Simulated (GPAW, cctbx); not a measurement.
# Reading charge transfer from structure factors

Ca3Fe, P6_3/mmc (no. 194), a = 7.1909 Å, b = 7.1909 Å, c = 5.5172 Å, α = 90.00°, β = 90.00°, γ = 120.00°.

| atom | mult. | x | y | z |
| --- | --- | --- | --- | --- |
| Fe1 | 2 | 2/3 | 1/3 | 3/4 |
| Ca1 | 6 | 0.6470 | 0.8235 | 3/4 |

The cell comes from substitution in a known structure type and wasn't matched to any measured phase.

Absolute values of the static structure factors of the conventional cell from DFT (PBE, GPAW) against free spherical atoms, in electrons:

| hkl | d (Å) | free atoms | crystal |
| --- | --- | --- | --- |
| 100 | 6.228 | 13.99 | 14.14 |
| 101 | 4.130 | 6.60 | 6.77 |
| 110 | 3.595 | 13.39 | 13.65 |
| 200 | 3.114 | 67.03 | 67.16 |
| 002 | 2.759 | 130.25 | 130.46 |
| 201 | 2.712 | 110.95 | 111.14 |
| 102 | 2.522 | 11.76 | 11.66 |
| 210 | 2.354 | 5.96 | 6.06 |
| 112 | 2.189 | 11.82 | 11.67 |
| 211 | 2.165 | 16.40 | 16.37 |

**Question.** Which way does charge move, and which reflections show it best?

Project each element's phase sum on the total phase. At low angle |F| should rise if density moves to atoms that scatter in phase and fall if it moves to atoms that scatter against it.

| hkl | Fe in phase | Ca in phase | change (e) | (%) |
| --- | --- | --- | --- | --- |
| 100 | +1.0 | -0.6 | +0.15 | +1.1 |
| 101 | +1.7 | -2.0 | +0.17 | +2.6 |
| 110 | +2.0 | -1.9 | +0.25 | +1.9 |
| 200 | +1.0 | +3.0 | +0.13 | +0.2 |
| 002 | +2.0 | +6.0 | +0.21 | +0.2 |
| 201 | +1.7 | +5.1 | +0.19 | +0.2 |
| 102 | +1.0 | -0.6 | -0.10 | -0.8 |
| 210 | -1.0 | +1.8 | +0.10 | +1.7 |

Low-angle reflections that set elements apart and change by more than 0.05 e: 100, 101, 110, 102 and 210. The real-space density gives Voronoi charges Fe -0.19, Ca +0.07 e. The signs that these charges predict hold for 100, 101 and 110 and fail for 102 and 210, so the simple rule can't give the direction here. The reflections see the density near the nuclei and the atoms' change of size and shape; Voronoi cells count what crosses the midplanes.

Run times and hardware (Ca3Fe), on shared hosts:

| program | run | level | atoms | k-mesh | cutoff | hardware | wall time |
| --- | --- | --- | --- | --- | --- | --- | --- |
| GPAW | relaxation | PBE, spin-polarised | 8 | 4×3×3 | 570 eV | 4 MPI ranks of Arm Neoverse V2 | 6.2 min |
| GPAW | SCF and density | PBE, spin-polarised | 8 | 4×4×4 | 450 eV | 4 MPI ranks of Arm Neoverse V2 | 85 s |
| cctbx | structure factors | – | – | – | – | 1 thread of Arm Neoverse V2 | 0.26 s |

Each time is that of one step. Some steps read the files of earlier runs, which need not all be listed here.
